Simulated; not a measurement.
## What other settings do to the phonons of Al6Si (built on the sites of a database entry of SiB6)

Wanted: the effect of changed and faulty phonon settings on Al6Si (built on the sites of a database entry of SiB6).

Program: an electronic-structure code. Level of theory: DFT PBEsol, scalar-relativistic, plane waves, PAW. Results are calculated unless marked as measured.

This is a report of a sequence of runs, with most program output left out.

The structure was built from a prototype and need not be the compound's stable phase.

### 1. Starting point

It takes space group Pm-3m (No. 221, cubic). Conventional cell: a = 6.149 Å, b = 6.149 Å, c = 6.149 Å, α = 90.00°, β = 90.00°, γ = 90.00°. Nearest to Si lie 24 Al at 4.51 Å. Al has 5 Al at 2.43 to 2.63 Å nearest. Farther neighbours are not listed.

As a file:

```cif
data_structure
_symmetry_space_group_name_H-M 'P 1'
_symmetry_Int_Tables_number 1
_cell_length_a 6.1489
_cell_length_b 6.1489
_cell_length_c 6.1489
_cell_angle_alpha 90.000
_cell_angle_beta 90.000
_cell_angle_gamma 90.000
_cell_volume 232.49
loop_
_atom_site_label
_atom_site_type_symbol
_atom_site_fract_x
_atom_site_fract_y
_atom_site_fract_z
_atom_site_occupancy
Si1 Si 0.00000 0.00000 0.00000 1
Al2 Al 0.19744 0.50000 0.50000 1
Al3 Al 0.50000 0.19744 0.50000 1
Al4 Al 0.80256 0.50000 0.50000 1
Al5 Al 0.50000 0.80256 0.50000 1
Al6 Al 0.50000 0.50000 0.19744 1
Al7 Al 0.50000 0.50000 0.80256 1
```

### 2. Modes at Γ

The cell comes from relaxations at this level that are not shown. The zone centre is the only wavevector solved here; it holds the modes that light can see, as far as symmetry allows. No field response is asked, since the mesh shows no gap.

Input file input.yaml:

```yaml
crystal:
  lattice:
    - [6.1489135354, 0.0, 0.0]
    - [0.0, 6.1489135354, 0.0]
    - [0.0, 0.0, 6.1489135354]
  atoms:
    - { symbol: Si, position: [0.0, 0.0, 0.0] }
    - { symbol: Al, position: [0.1974385139, 0.5, 0.5] }
    - { symbol: Al, position: [0.5, 0.1974385139, 0.5] }
    - { symbol: Al, position: [0.8025614861, 0.5, 0.5] }
    - { symbol: Al, position: [0.5, 0.8025614861, 0.5] }
    - { symbol: Al, position: [0.5, 0.5, 0.1974385139] }
    - { symbol: Al, position: [0.5, 0.5, 0.8025614861] }
kpoints:
  mp_grid: { grid: [6, 6, 6] }
hamiltonian:
  xc: pbesol
scf:
  occupations: { method: methfessel_paxton, width: 0.15 }
output:
  eigenvalues: true
phonons:
  method: dfpt
```

Launch:

```
dft run input.yaml --threads 8 --pin off --max-ram 14336MiB --backend cpu --events-out ev --progress --plain --runs-dir out
```

It took 12 s on 8 threads of Arm Neoverse V2, shared host; peak memory 1.4 GiB; 89 s of CPU time.

This step gave:

* volume per atom: 33.21 Å³
* gap on the k-mesh: 0 eV
* sum-rule residual before enforcement: 2.27e-5 eV/Å²
* point group: m-3m
* highest optical mode at the zone centre (no LO-TO term): 553.5 cm⁻¹
* lowest optical zone-centre mode: -143.1 cm⁻¹

Patterns of degenerate modes are one choice out of their space. The modes at Γ (shares of kinetic energy by element, %) (negative means imaginary):

| mode | frequency (cm⁻¹) | symmetry | Si % | Al % |
| --- | --- | --- | --- | --- |
| 1 | -143.1 | T1u | 85 | 15 |
| 2 | -143.1 | T1u | 85 | 15 |
| 3 | -143.1 | T1u | 85 | 15 |
| 4 | -69.6 | T1g | 0 | 100 |
| 5 | -69.6 | T1g | 0 | 100 |
| 6 | -69.6 | T1g | 0 | 100 |
| 7 | 0.0 | acoustic | 15 | 85 |
| 8 | 0.0 | acoustic | 15 | 85 |
| 9 | 0.0 | acoustic | 15 | 85 |
| 10 | 165.4 | T2u | 0 | 100 |
| 11 | 165.4 | T2u | 0 | 100 |
| 12 | 165.4 | T2u | 0 | 100 |
| 13 | 232.0 | T2g | 0 | 100 |
| 14 | 232.0 | T2g | 0 | 100 |
| 15 | 232.0 | T2g | 0 | 100 |
| 16 | 304.9 | T1u | 0 | 100 |
| 17 | 304.9 | T1u | 0 | 100 |
| 18 | 304.9 | T1u | 0 | 100 |
| 19 | 445.7 | Eg | 0 | 100 |
| 20 | 445.7 | Eg | 0 | 100 |
| 21 | 553.5 | A1g | 0 | 100 |

Displacements in mode 3 (-143.1 cm⁻¹), the largest set to 1:
```
Si1  0.02  1.00 -0.55
Al2  0.00 -0.17  0.10
Al3  0.00 -0.17  0.10
Al4  0.00 -0.17  0.10
Al5  0.00 -0.17  0.10
Al6  0.00 -0.17  0.10
Al7  0.00 -0.17  0.10
```

Displacements in mode 6 (-69.6 cm⁻¹), the largest set to 1:
```
Si1  0.00  0.00  0.00
Al2  0.00  0.08 -0.17
Al3 -0.08  0.00 -1.00
Al4  0.00 -0.08  0.17
Al5  0.08  0.00  1.00
Al6  0.17  1.00  0.00
Al7 -0.17 -1.00  0.00
```

Before it was imposed, the acoustic sum rule was missed by 2.3e-5 eV/Å². Small misses are needed for a sound result but don't prove that mesh and cutoff are converged. The lowest optical mode is imaginary, 143.1i cm⁻¹, so the energy falls along it.

### 3. Test: three SCF iterations

The change under test: three SCF iterations. The ground state may not be reached.

Changes to input.yaml since step 2:

```diff
@@ -19,2 +19,3 @@
   occupations: { method: methfessel_paxton, width: 0.15 }
+  max_iter: 3
 output:
```

It took 1.9 s on 8 threads; peak memory 0.71 GiB.

The run stopped without converging, so none of its numbers is a property of the system.

The fault put into the input: too few SCF iterations.

### 4. Test: Gaussian smearing 0.01 eV

The change under test: Gaussian smearing 0.01 eV. Smearing changes how the states near the Fermi level or the gap screen a displacement. Against the base run the input also has a 1×1×1 q mesh.

Changes to input.yaml since step 3:

```diff
@@ -18,4 +18,3 @@
 scf:
-  occupations: { method: methfessel_paxton, width: 0.15 }
-  max_iter: 3
+  occupations: { method: gaussian, width: 0.01 }
 output:
@@ -24 +23,8 @@
   method: dfpt
+  qmesh: [1, 1, 1]
+  temperatures: { t_max: 1000, t_step: 50 }
+  qpath:
+    path:
+      - [[0.0, 0.0, 0.0], [0.0, 0.5, 0.0], [0.5, 0.5, 0.0], [0.0, 0.0, 0.0], [0.5, 0.5, 0.5], [0.0, 0.5, 0.0]]
+      - [[0.5, 0.5, 0.5], [0.5, 0.5, 0.0]]
+    npoints: 10
```

Run time: 12 s. Hardware: 8 threads; peak memory 1.4 GiB; 80 s of CPU time.

Numbers from this step:

- sum-rule residual before enforcement: 1.11e-4 eV/Å²
- highest optical mode at the zone centre (no LO-TO term): 551.4 cm⁻¹
- lowest optical zone-centre mode: -149.2 cm⁻¹
- lowest mode on the q mesh (acoustic modes at Γ apart): -149.2 cm⁻¹
- highest frequency at a solved wavevector (no LO-TO term at Γ): 551.4 cm⁻¹

Frequencies (cm⁻¹) solved at each irreducible wavevector; negative means imaginary. Frequencies by wavevector, by row:

| q in reciprocal lattice units | star | mode 1 | mode 2 | mode 3 | mode 4 | mode 19 | mode 20 | mode 21 |
| --- | --- | --- | --- | --- | --- | --- | --- | --- |
| 0 0 0 | 1 | -149.2 | -149.2 | -149.2 | -70.8 | 459.9 | 459.9 | 551.4 |

Patterns of degenerate modes are one choice out of their space. Modes at Γ, with each element's share of the kinetic energy (negative means imaginary):

| mode | frequency (cm⁻¹) | symmetry | Si % | Al % |
| --- | --- | --- | --- | --- |
| 1 | -149.2 | T1u | 85 | 15 |
| 2 | -149.2 | T1u | 85 | 15 |
| 3 | -149.2 | T1u | 85 | 15 |
| 4 | -70.8 | T1g | 0 | 100 |
| 5 | -70.8 | T1g | 0 | 100 |
| 6 | -70.8 | T1g | 0 | 100 |
| 7 | 0.0 | acoustic | 15 | 85 |
| 8 | 0.0 | acoustic | 15 | 85 |
| 9 | 0.0 | acoustic | 15 | 85 |
| 10 | 165.5 | T2u | 0 | 100 |
| 11 | 165.5 | T2u | 0 | 100 |
| 12 | 165.5 | T2u | 0 | 100 |
| 13 | 235.4 | T2g | 0 | 100 |
| 14 | 235.4 | T2g | 0 | 100 |
| 15 | 235.4 | T2g | 0 | 100 |
| 16 | 304.6 | T1u | 0 | 100 |
| 17 | 304.6 | T1u | 0 | 100 |
| 18 | 304.6 | T1u | 0 | 100 |
| 19 | 459.9 | Eg | 0 | 100 |
| 20 | 459.9 | Eg | 0 | 100 |
| 21 | 551.4 | A1g | 0 | 100 |

With Gaussian smearing 0.01 eV the modes at Γ move by up to 14.2 cm⁻¹.

### 5. Outcome

```yaml
highest_optical_mode_at_the_zone_centre_no_lo_to_term_base: 553 cm⁻¹
lowest_optical_zone_centre_mode_base: -143 cm⁻¹
highest_optical_mode_at_the_zone_centre_no_lo_to_term_gaussian_smearing_0p01_ev: 551 cm⁻¹
lowest_optical_zone_centre_mode_gaussian_smearing_0p01_ev: -149 cm⁻¹
```

**Reading.** With three SCF iterations the run did not converge: too few SCF iterations. With Gaussian smearing 0.01 eV the modes at Γ move by up to 14.2 cm⁻¹. The base run itself has imaginary modes: it ran to its end, but the structure is not a minimum. With no gap, or one that is small against the smearing, the frequencies hang on the k mesh and the smearing, most of all near Kohn anomalies. The starting cell was built on a prototype and not taken from a measurement, so the phase need not exist. These are harmonic frequencies at zero temperature: anharmonic shifts, linewidths and thermal expansion are left out.

[Logs are printed without paths, hosts, clocks, repeated set-up lines and the standing remarks that a program may print on its own settings, such as how far it seeks lower states.]

[Hosts, paths, dates, database ids (printed as entryN), source tags and the programs' standing remarks are cut or masked in the printed files.]
